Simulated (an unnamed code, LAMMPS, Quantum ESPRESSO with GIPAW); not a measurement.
# From local structure to NMR parameters in Si9Al2Ca2O11N8

The model is a silicon aluminium oxynitride glass of 32 atoms, Si9Al2Ca2O11N8, relaxed by DFT.

```
atom  surroundings  further  mean bond (Å)
Ca12         Ca[7]     N3O4          2.529
Ca13         Ca[7]     N2O5          2.556
```

Estimate the calculated NMR parameters of the sites listed (PBE; shieldings by GIPAW, field gradients by a separate PAW run).

σ_iso holds no macroscopic shape term. C_Q is for 43Ca.

```
atom  σ_iso (ppm)  span (ppm)  C_Q (MHz)   η_Q
Ca12         1067         123       4.80  0.48
Ca13         1041         159       5.95  0.13
```

A cell this small, quenched at 20 K/ps, samples local units but gives no reliable shares of them. Strain and the lack of motion tend to raise the couplings of tetrahedral and modifier sites above measured ones. The k mesh (2×2×2, shifted) is coarse and was not converged for this cell.

Wall times in the study that this comes from, which may hold more runs than are used here (PBE, Ca2Al2Si9N8O11, 32 atoms, k-mesh 2×2×2), on shared hosts:

| program | run | cutoff | hardware | wall time |
| --- | --- | --- | --- | --- |
| unnamed code | SCF and fields at the nuclei | 420 eV | 4 threads of Arm Neoverse V1 | 13 s |

Each time is that of one step. Some steps read the files of earlier runs, which need not all be listed here.

[Logs are printed without paths, hosts, clocks, repeated set-up lines and the standing remarks that a program may print on its own settings, such as how far it seeks lower states.]

[Hosts, paths, dates, database ids (printed as entryN), source tags and the programs' standing remarks are cut or masked in the printed files.]

[Where a shifted k mesh is named, it is that of the shielding runs; field gradients and relaxations by the unnamed code can have run on the unshifted mesh.]

[This study's Quantum ESPRESSO runs used a patched development version (8.0dev).]
